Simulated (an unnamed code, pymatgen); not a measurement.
**From a powder pattern to the unit cell**

A single-phase powder gives the lines below with Cu Kα1 X-rays, λ = 1.54056 Å. Its formula is KAg.

The pattern is calculated, not measured: kinematic powder X-ray diffraction, neutral independent atoms without anomalous dispersion, Lorentz-polarisation factor of an unpolarised beam without monochromator (pymatgen; isotropic B of 0.33 Å² (Ag) and 0.63 Å² (K)). In this Laue class inequivalent planes fall at the same angle; a line is named by one strong member, which may differ between radiations. Listed are all lines between 0° and 75°.

```csv
2θ (°),I
22.095,10.2
22.352,29.8
25.791,100.0
36.634,37.9
36.959,36.9
43.195,5.5
43.479,10.7
43.620,5.3
45.069,6.7
45.617,19.2
53.020,11.7
57.778,2.2
58.123,2.2
58.467,4.3
59.647,15.8
60.098,15.4
65.744,5.7
66.384,11.0
66.597,5.4
70.180,0.4
70.593,1.2
70.903,2.4
71.109,2.4
```

Find the lattice, the cell and the symmetry.

The lines index on hexagonal axes, where 1/d² = 4(h² + hk + k²)/(3a²) + l²/c². Least squares over the listed lines gives 4/(3a²) = 0.056442 and 1/c² = 0.006876 Å⁻².

| 2θ (°) | 1/d² obs | hkl | 1/d² calc |
| --- | --- | --- | --- |
| 22.095 | 0.06189 | 003 | 0.06188 |
| 22.352 | 0.06332 | 101 | 0.06332 |
| 25.791 | 0.08394 | 012 | 0.08395 |
| 36.634 | 0.16646 | 104 | 0.16646 |
| 36.959 | 0.16933 | 110 | 0.16933 |
| 43.195 | 0.22835 | 015 | 0.22834 |
| 43.479 | 0.23121 | 113 | 0.23121 |
| 43.620 | 0.23264 | 021 | 0.23264 |
| 45.069 | 0.24754 | 006 | 0.24754 |
| 45.617 | 0.25327 | 202 | 0.25327 |
| 53.020 | 0.33579 | 024 | 0.33579 |
| 57.778 | 0.39337 | 107 | 0.39337 |
| 58.123 | 0.39767 | 205 | 0.39767 |
| 58.467 | 0.40198 | 211 | 0.40197 |
| 59.647 | 0.41686 | 116 | 0.41687 |
| 60.098 | 0.42260 | 122 | 0.42260 |
| 65.744 | 0.49651 | 018 | 0.49651 |
| 66.384 | 0.50511 | 214 | 0.50511 |
| 66.597 | 0.50798 | 300 | 0.50798 |
| 70.180 | 0.55697 | 009 | 0.55696 |
| 70.593 | 0.56269 | 027 | 0.56270 |
| 70.903 | 0.56699 | 125 | 0.56700 |
| 71.109 | 0.56986 | 303 | 0.56986 |

Cell: a = 4.8604 Å, c = 12.0595 Å; volume 246.7 Å³.

All indices obey -h+k+l=3n, so the lattice is rhombohedrally centred (R). The space group sets no further condition on zones or rows. Absences alone leave R3, R-3, R32, R3m and R-3m; intensities must choose among them.

In the model, 3 formula units of KAg fill the cell, 41.1 Å³ a site, density 2.97 g/cm³.

Structure used (KAg, R-3m (no. 166)):

| site | atom | x | y | z |
| --- | --- | --- | --- | --- |
| 3a | Ag | 0 | 0 | 0 |
| 3b | K | 2/3 | 1/3 | 5/6 |

A made-up structure: cell and coordinates come from a r2SCAN relaxation of a made-up starting structure.

Run times and hardware (KAg), all on 4 threads of Arm Neoverse N1, shared host:

| program | run | level | atoms | k-mesh | cutoff | wall time |
| --- | --- | --- | --- | --- | --- | --- |
| pymatgen | X-ray powder pattern | – | – | – | – | 1.9 s |
| unnamed code | cell relaxation | r2SCAN | 2 | 8×8×8 | 500 eV | 62 s |

[Logs are printed without paths, hosts, clocks, repeated set-up lines and the standing remarks that a program may print on its own settings, such as how far it seeks lower states.]

[A formula made up here can match a known compound.]
